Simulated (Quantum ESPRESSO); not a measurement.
# Al(100), 5 layers against a metal electrode: a series in the charge of the slab, part 2 of 4

Aim: how the results for Al(100), 5 layers against a metal electrode change with the charge of the slab.

Quantum ESPRESSO 7.5; plane-wave DFT, PBE, GBRV ultrasoft pseudopotentials.

So far. Step 2 (Variable-cell relaxation of the reference):  The last row is no step: it is a fresh SCF in the final cell with a new plane-wave basis, +0 meV from the row before.

### 3. Relaxing the ions of the reference

What the set-up leaves free in this member is relaxed.

System of this step: Al(100), 5 layers. The cell holds 5 atoms: 5 Al. Cell: a = 2.856 Å, b = 2.856 Å, c = 23.040 Å, α = 90.0°, β = 90.0°, γ = 90.0°. It derives from Al. Vacuum lies along c.

Contents of ref.relax.in:

```
&control
  prefix = 'ref.relax'
  outdir = './out'
  pseudo_dir = './pseudo'
  nstep = 40
  forc_conv_thr = 0.001
  calculation = 'relax'
/
&system
  ibrav = 0
  nat = 5
  ntyp = 1
  ecutwfc = 40
  ecutrho = 200
  occupations = 'smearing'
  smearing = 'mv'
  degauss = 0.02
/
&electrons
  conv_thr = 1e-08
  mixing_beta = 0.4
  electron_maxstep = 120
  mixing_mode = 'local-TF'
/
&ions
/
ATOMIC_SPECIES
  Al  26.9815  al_pbe_v1.uspp.F.UPF
CELL_PARAMETERS angstrom
  2.85639309470453 0.00000000000000 0.00000000000000
  0.00000000000000 2.85639309470453 0.00000000000000
  0.00000000000000 0.00000000000000 23.04039546355555
ATOMIC_POSITIONS crystal
  Al  0.000000000000 0.000000000000 0.324675324675
  Al  0.500000000000 0.500000000000 0.412337662338
  Al  0.000000000000 0.000000000000 0.500000000000 0 0 0
  Al  0.500000000000 0.500000000000 0.587662337662
  Al  0.000000000000 0.000000000000 0.675324675325
K_POINTS automatic
  10 10 1 0 0 0
```

Launch:

```bash
$ OMP_NUM_THREADS=1 mpirun -n 2 pw.x -nk 2 -in ref.relax.in > ref.relax.out
```

The program printed:

```text
[banner, memory and clock lines left out]
Program PWSCF v.7.5 starts

          URL

     Message from routine setup:
     using ibrav=0 with symmetry is DISCOURAGED, use correct ibrav instead

     G-vector sticks info

     bravais-lattice index     =            0
     lattice parameter (alat)  =       5.3978  a.u.
     unit-cell volume          =    1268.5935 (a.u.)^3
     number of atoms/cell      =            5
     number of atomic types    =            1
     number of electrons       =        15.00
     number of Kohn-Sham states=           12
     kinetic-energy cutoff     =      40.0000  Ry
     charge density cutoff     =     200.0000  Ry
     scf convergence threshold =      1.0E-08
     mixing beta               =       0.4000
     number of iterations used =            8  local-TF  mixing
     energy convergence thresh.=      1.0E-04
     force convergence thresh. =      1.0E-03
     Exchange-correlation= SLA  PW   PBE  PBE
                           (   1   4   3   4   0   0   0)
     nstep                     =           40

     celldm(1)=   5.397801  celldm(2)=   0.000000  celldm(3)=   0.000000
     celldm(4)=   0.000000  celldm(5)=   0.000000  celldm(6)=   0.000000

     crystal axes: (cart. coord. in units of alat)
               a(1) = (   1.000000   0.000000   0.000000 )
               a(2) = (   0.000000   1.000000   0.000000 )
               a(3) = (   0.000000   0.000000   8.066255 )

     reciprocal axes: (cart. coord. in units 2 pi/alat)
               b(1) = (  1.000000  0.000000  0.000000 )
               b(2) = (  0.000000  1.000000  0.000000 )
               b(3) = (  0.000000  0.000000  0.123973 )

     PseudoPot. # 1 for Al read from file:
     ./pseudo/al_pbe_v1.uspp.F.UPF
     Pseudo is Ultrasoft + core correction, Zval =  3.0
     Generated by new atomic code, or converted to UPF format
     Using radial grid of  893 points,  3 beta functions with:
                l(1) =   0
                l(2) =   1
                l(3) =   2
     Q(r) pseudized with  8 coefficients,  rinner =    0.900   0.900   0.900
                                                       0.900   0.900

     atomic species   valence    mass     pseudopotential
     Al                3.00    26.98150     Al( 1.00)

     16 Sym. Ops., with inversion, found

   Cartesian axes

     site n.     atom                  positions (alat units)
         1        Al     tau(   1) = (   0.0000000   0.0000000   2.6189140  )
         2        Al     tau(   2) = (   0.5000000   0.5000000   3.3260208  )
         3        Al     tau(   3) = (   0.0000000   0.0000000   4.0331276  )
         4        Al     tau(   4) = (   0.5000000   0.5000000   4.7402343  )
         5        Al     tau(   5) = (   0.0000000   0.0000000   5.4473411  )

     number of k points=    21  Marzari-Vanderbilt smearing, width (Ry)=  0.0200
                       cart. coord. in units 2pi/alat
        k(    1) = (   0.0000000   0.0000000   0.0000000), wk =   0.0200000
        k(    2) = (   0.0000000   0.1000000   0.0000000), wk =   0.0800000
        k(    3) = (   0.0000000   0.2000000   0.0000000), wk =   0.0800000
        k(    4) = (   0.0000000   0.3000000   0.0000000), wk =   0.0800000
        k(    5) = (   0.0000000   0.4000000   0.0000000), wk =   0.0800000
        k(    6) = (   0.0000000  -0.5000000   0.0000000), wk =   0.0400000
        k(    7) = (   0.1000000   0.1000000   0.0000000), wk =   0.0800000
        k(    8) = (   0.1000000   0.2000000   0.0000000), wk =   0.1600000
        k(    9) = (   0.1000000   0.3000000   0.0000000), wk =   0.1600000
        k(   10) = (   0.1000000   0.4000000   0.0000000), wk =   0.1600000
        k(   11) = (   0.1000000  -0.5000000   0.0000000), wk =   0.0800000
        k(   12) = (   0.2000000   0.2000000   0.0000000), wk =   0.0800000
        k(   13) = (   0.2000000   0.3000000   0.0000000), wk =   0.1600000
        k(   14) = (   0.2000000   0.4000000   0.0000000), wk =   0.1600000
        k(   15) = (   0.2000000  -0.5000000   0.0000000), wk =   0.0800000
        k(   16) = (   0.3000000   0.3000000   0.0000000), wk =   0.0800000
        k(   17) = (   0.3000000   0.4000000   0.0000000), wk =   0.1600000
        k(   18) = (   0.3000000  -0.5000000   0.0000000), wk =   0.0800000
        k(   19) = (   0.4000000   0.4000000   0.0000000), wk =   0.0800000
        k(   20) = (   0.4000000  -0.5000000   0.0000000), wk =   0.0800000
        k(   21) = (  -0.5000000  -0.5000000   0.0000000), wk =   0.0200000

     Dense  grid:    60507 G-vectors     FFT dimensions: (  25,  25, 200)

     Smooth grid:    43387 G-vectors     FFT dimensions: (  24,  24, 180)

     Initial potential from superposition of free atoms

     starting charge      14.9877, renormalised to      15.0000

     negative rho (up, down):  1.358E-04 0.000E+00
     Starting wfcs are   20 randomized atomic wfcs

     per-process dynamical memory:    46.2 Mb

     Self-consistent Calculation

     iteration #  1     ecut=    40.00 Ry     beta= 0.40
     Davidson diagonalization with overlap
     ethr =  1.00E-02,  avg # of iterations =  3.0

     negative rho (up, down):  2.303E-06 0.000E+00

     total energy              =     -33.48577747 Ry
     estimated scf accuracy    <       0.37231536 Ry

     iteration #  2     ecut=    40.00 Ry     beta= 0.40
     Davidson diagonalization with overlap
     ethr =  2.48E-03,  avg # of iterations =  1.0

     total energy              =     -33.45736971 Ry
     estimated scf accuracy    <       0.19199325 Ry

     iteration #  3     ecut=    40.00 Ry     beta= 0.40
     Davidson diagonalization with overlap
     ethr =  1.28E-03,  avg # of iterations =  1.4

     total energy              =     -33.46914776 Ry
     estimated scf accuracy    <       0.01002859 Ry

     iteration #  4     ecut=    40.00 Ry     beta= 0.40
     Davidson diagonalization with overlap
     ethr =  6.69E-05,  avg # of iterations =  5.4

     negative rho (up, down):  3.244E-04 0.000E+00

     total energy              =     -33.46766067 Ry
     estimated scf accuracy    <       0.00585262 Ry

     iteration #  5     ecut=    40.00 Ry     beta= 0.40
     Davidson diagonalization with overlap
     ethr =  3.90E-05,  avg # of iterations =  3.0

     negative rho (up, down):  2.897E-04 0.000E+00

     total energy              =     -33.46831294 Ry
     estimated scf accuracy    <       0.00722219 Ry

     iteration #  6     ecut=    40.00 Ry     beta= 0.40
     Davidson diagonalization with overlap
     ethr =  3.90E-05,  avg # of iterations =  1.3

     negative rho (up, down):  3.374E-05 0.000E+00

[...]
total energy              =     -33.46966594 Ry
     estimated scf accuracy    <       0.00000066 Ry

     iteration #  4     ecut=    40.00 Ry     beta= 0.40
     Davidson diagonalization with overlap
     ethr =  4.41E-09,  avg # of iterations =  1.4

     negative rho (up, down):  1.682E-04 0.000E+00

     total energy              =     -33.46966602 Ry
     estimated scf accuracy    <       0.00000003 Ry

     iteration #  5     ecut=    40.00 Ry     beta= 0.40
     Davidson diagonalization with overlap
     ethr =  1.99E-10,  avg # of iterations =  3.0

     negative rho (up, down):  1.684E-04 0.000E+00

     total energy              =     -33.46966601 Ry
     estimated scf accuracy    <       0.00000017 Ry

     iteration #  6     ecut=    40.00 Ry     beta= 0.40
     Davidson diagonalization with overlap
     ethr =  1.99E-10,  avg # of iterations =  2.0

     negative rho (up, down):  1.687E-04 0.000E+00

     total energy              =     -33.46966601 Ry
     estimated scf accuracy    <          1.1E-09 Ry

     iteration #  7     ecut=    40.00 Ry     beta= 0.40
     Davidson diagonalization with overlap
     ethr =  7.14E-12,  avg # of iterations =  2.5

     negative rho (up, down):  1.686E-04 0.000E+00

     total energy              =     -33.46966601 Ry
     estimated scf accuracy    <          1.3E-10 Ry

     iteration #  8     ecut=    40.00 Ry     beta= 0.40
     Davidson diagonalization with overlap
     ethr =  8.70E-13,  avg # of iterations =  2.3

     negative rho (up, down):  1.681E-04 0.000E+00

     total energy              =     -33.46966601 Ry
     estimated scf accuracy    <          5.7E-10 Ry

     iteration #  9     ecut=    40.00 Ry     beta= 0.40
     Davidson diagonalization with overlap
     ethr =  8.70E-13,  avg # of iterations =  1.6

     negative rho (up, down):  1.679E-04 0.000E+00

     total energy              =     -33.46966601 Ry
     estimated scf accuracy    <          1.4E-10 Ry

     iteration # 10     ecut=    40.00 Ry     beta= 0.40
     Davidson diagonalization with overlap
     ethr =  8.70E-13,  avg # of iterations =  1.7

     negative rho (up, down):  1.676E-04 0.000E+00

     End of self-consistent calculation

          k = 0.0000 0.0000 0.0000 (  5471 PWs)   bands (ev):

    -9.5608  -8.6827  -7.2599  -5.3352  -2.9673  -1.1038   1.8699   4.0633
     4.9968   6.1301   6.2158   7.1645

          k = 0.0000 0.1000 0.0000 (  5467 PWs)   bands (ev):

    -9.3796  -8.5024  -7.0808  -5.1578  -2.7911  -0.9339   2.0365   4.2270
     4.3692   5.1729   5.1793   6.3149

          k = 0.0000 0.2000 0.0000 (  5439 PWs)   bands (ev):

    -8.8371  -7.9624  -6.5448  -4.6269  -2.2649  -0.4261   1.5868   2.4251
     2.5778   3.7849   4.7640   5.6069

          k = 0.0000 0.3000 0.0000 (  5441 PWs)   bands (ev):

    -7.9368  -7.0663  -5.6556  -3.7468  -1.4048  -0.9111  -0.0950   0.4235
     1.2723   3.1399   3.4143   5.4841

          k = 0.0000 0.4000 0.0000 (  5413 PWs)   bands (ev):

    -6.6847  -5.8206  -4.4205  -3.1608  -2.5264  -2.3132  -0.9629  -0.1628
     0.8607   1.6849   3.2358   4.7125

          k = 0.0000-0.5000 0.0000 (  5430 PWs)   bands (ev):

    -5.1079  -5.0716  -4.2960  -4.1673  -2.8587  -2.8296  -1.1106  -0.8190
     1.0476   1.7383   2.7860   3.6129

          k = 0.1000 0.1000 0.0000 (  5455 PWs)   bands (ev):

    -9.1986  -8.3222  -6.9019  -4.9806  -2.6152  -0.7640   2.2040   4.0247
     4.3981   4.8259   5.3355   5.4424

          k = 0.1000 0.2000 0.0000 (  5460 PWs)   bands (ev):

    -8.6567  -7.7828  -6.3665  -4.4504  -2.0898  -0.2563   1.7151   2.5469
     2.7333   3.8978   4.9169   5.4118

          k = 0.1000 0.3000 0.0000 (  5435 PWs)   bands (ev):

    -7.7574  -6.8878  -5.4784  -3.5714  -1.2315  -0.7491   0.0657   0.5921
     1.4297   3.2932   3.5730   5.6183

          k = 0.1000 0.4000 0.0000 (  5406 PWs)   bands (ev):

    -6.5069  -5.6436  -4.2449  -2.9897  -2.3530  -2.1427  -0.7940   0.0077
     1.0278   1.8516   3.3955   4.8655

          k = 0.1000-0.5000 0.0000 (  5404 PWs)   bands (ev):

    -4.9325  -4.8962  -4.1221  -3.9923  -2.6820  -2.6603  -0.9379  -0.6499
     1.2169   1.9027   2.9540   3.7780

          k = 0.2000 0.2000 0.0000 (  5460 PWs)   bands (ev):

    -8.1166  -7.2452  -5.8330  -3.9221  -1.5669   0.2510   1.6776   2.4840
     2.9102   3.4836   3.7992   3.9409

          k = 0.2000 0.3000 0.0000 (  5427 PWs)   bands (ev):

    -7.2205  -6.3535  -4.9481  -3.0466  -0.7142  -0.2905   0.5201   1.0950
     1.8715   3.3522   3.7185   4.2259

          k = 0.2000 0.4000 0.0000 (  5394 PWs)   bands (ev):

    -5.9751  -5.1145  -3.7201  -2.4818  -1.8352  -1.6368  -0.2934   0.5155
     1.5233   2.3470   3.8629   4.4885

          k = 0.2000-0.5000 0.0000 (  5388 PWs)   bands (ev):

    -4.4087  -4.3726  -3.6025  -3.4704  -2.1559  -2.1541  -0.4223  -0.1459
     1.7214   2.3879   3.4566   4.2651

          k = 0.3000 0.3000 0.0000 (  5428 PWs)   bands (ev):

    -6.3303  -5.4677  -4.0694  -2.1775  -0.0026   0.1412   0.8071   1.4406
     1.8959   2.1286   2.3162   3.6295

          k = 0.3000 0.4000 0.0000 (  5391 PWs)   bands (ev):

    -5.0943  -4.2386  -2.8518  -1.6705  -0.9806  -0.8305   0.5019   1.3315
     2.0742   2.3141   2.8603   3.1829

          k = 0.3000-0.5000 0.0000 (  5386 PWs)   bands (ev):

    -3.5452  -3.5104  -2.7447  -2.6140  -1.3185  -1.2945   0.4263   0.6789
     2.5415   3.1402   3.5000   3.5716

          k = 0.4000 0.4000 0.0000 (  5400 PWs)   bands (ev):

    -3.8767  -3.0287  -1.6540  -1.0119  -0.2004   0.2037   0.3772   1.1243
     1.2496   2.3670   2.7414   2.9444

          k = 0.4000-0.5000 0.0000 (  5370 PWs)   bands (ev):

    -2.3755  -2.3471  -1.5789  -1.4704  -0.1888  -0.1487   1.3310   1.3997
     1.5659   1.7653   2.0939   2.3478

          k =-0.5000-0.5000 0.0000 (  5384 PWs)   bands (ev):

    -1.3486  -1.3486  -0.5365  -0.5365  -0.0255   0.0669   0.7070   0.7892
     0.7892   1.0891   2.1884   2.3836

     the Fermi energy is     1.2197 ev

!    total energy              =     -33.46966601 Ry
     estimated scf accuracy    <          2.9E-12 Ry
     smearing contrib. (-TS)   =      -0.00130016 Ry
     internal energy E=F+TS    =     -33.46836585 Ry

     The total energy is F=E-TS. E is the sum of the following terms:
     one-electron contribution =    -197.29783059 Ry
     hartree contribution      =     102.40820432 Ry
     xc contribution           =     -21.19317352 Ry
     ewald contribution        =      82.61443393 Ry

     convergence has been achieved in  10 iterations

     negative rho (up, down):  1.676E-04 0.000E+00

     Forces acting on atoms (cartesian axes, Ry/au):

     atom    1 type  1   force =     0.00000000    0.00000000    0.00028757
     atom    2 type  1   force =     0.00000000    0.00000000   -0.00041010
     atom    3 type  1   force =     0.00000000    0.00000000    0.00000000
     atom    4 type  1   force =     0.00000000    0.00000000    0.00041010
     atom    5 type  1   force =     0.00000000    0.00000000   -0.00028757

     Total force =     0.000708     Total SCF correction =     0.000001
     Energy error            =      6.7E-06 Ry
     Gradient error          =      4.1E-04 Ry/Bohr

     bfgs converged in  10 scf cycles and   9 bfgs steps
     (criteria: energy <  1.0E-04 Ry, force <  1.0E-03 Ry/Bohr)

     End of BFGS Geometry Optimization

     Final energy             =     -33.4696660133 Ry

     File ./out/ref.relax.bfgs deleted, as requested
Begin final coordinates

ATOMIC_POSITIONS (crystal)
Al               0.0000000000        0.0000000000        0.3195160539
Al               0.5000000000        0.5000000000        0.4090342451
Al               0.0000000000        0.0000000000        0.5000000000    0   0   0
Al               0.5000000000        0.5000000000        0.5909657549
Al               0.0000000000        0.0000000000        0.6804839461
End final coordinates

     XML data file, charge density, pseudopotentials, collected wavefunctions

                                        0.00s GPU  (    3065 calls)
```

Elapsed: 3.7 min, on 2 MPI ranks of Arm Neoverse N1, shared host; peak memory 0.23 GiB.

The steps of the relaxation:

| step | energy less that of the first step (eV) | largest force (eV/Å) |
| --- | --- | --- |
| 1 | 0.0000 | 0.1497 |
| 2 | -0.0012 | 0.1449 |
| 3 | -0.0025 | 0.1395 |
| 4 | -0.0044 | 0.1318 |
| 5 | -0.0071 | 0.1208 |
| 6 | -0.0108 | 0.1051 |
| 7 | -0.0156 | 0.0828 |
| 8 | -0.0209 | 0.0503 |
| 9 | -0.0245 | 0.0180 |
| 10 | -0.0246 | 0.0105 |

The atoms that moved most (Å):

| atom | dx | dy | dz | length |
| --- | --- | --- | --- | --- |
| Al1 | 0.000 | 0.000 | -0.119 | 0.119 |
| Al5 | 0.000 | 0.000 | 0.119 | 0.119 |
| Al4 | 0.000 | 0.000 | 0.076 | 0.076 |
| Al2 | 0.000 | 0.000 | -0.076 | 0.076 |

Final coordinates:

```cif
data_structure
_symmetry_space_group_name_H-M 'P 1'
_symmetry_Int_Tables_number 1
_cell_length_a 2.8564
_cell_length_b 2.8564
_cell_length_c 23.0404
_cell_angle_alpha 90.000
_cell_angle_beta 90.000
_cell_angle_gamma 90.000
_cell_volume 187.99
loop_
_atom_site_label
_atom_site_type_symbol
_atom_site_fract_x
_atom_site_fract_y
_atom_site_fract_z
_atom_site_occupancy
Al1 Al 0.00000 0.00000 0.31952 1
Al2 Al 0.50000 0.50000 0.40903 1
Al3 Al 0.00000 0.00000 0.50000 1
Al4 Al 0.50000 0.50000 0.59097 1
Al5 Al 0.00000 0.00000 0.68048 1
```

The relaxation lowers the energy by 5 meV an atom. On the free atoms the largest force ends at 0.011 eV/Å.

This step gave:

* free energy: -455.3780 eV
* Fermi energy: 1.220 eV

(Continued in part 3 of 4.)

[Logs are printed without paths, hosts, clocks, repeated set-up lines and the standing remarks that a program may print on its own settings, such as how far it seeks lower states.]

[Hosts, paths, dates, database ids (printed as entryN), source tags and the programs' standing remarks are cut or masked in the printed files.]

[Maps of the electrostatic potential energy from the unnamed code leave out the sawtooth potential of an applied field or a dipole correction, so their vacuum need not be flat; planar profiles and work functions include it.]
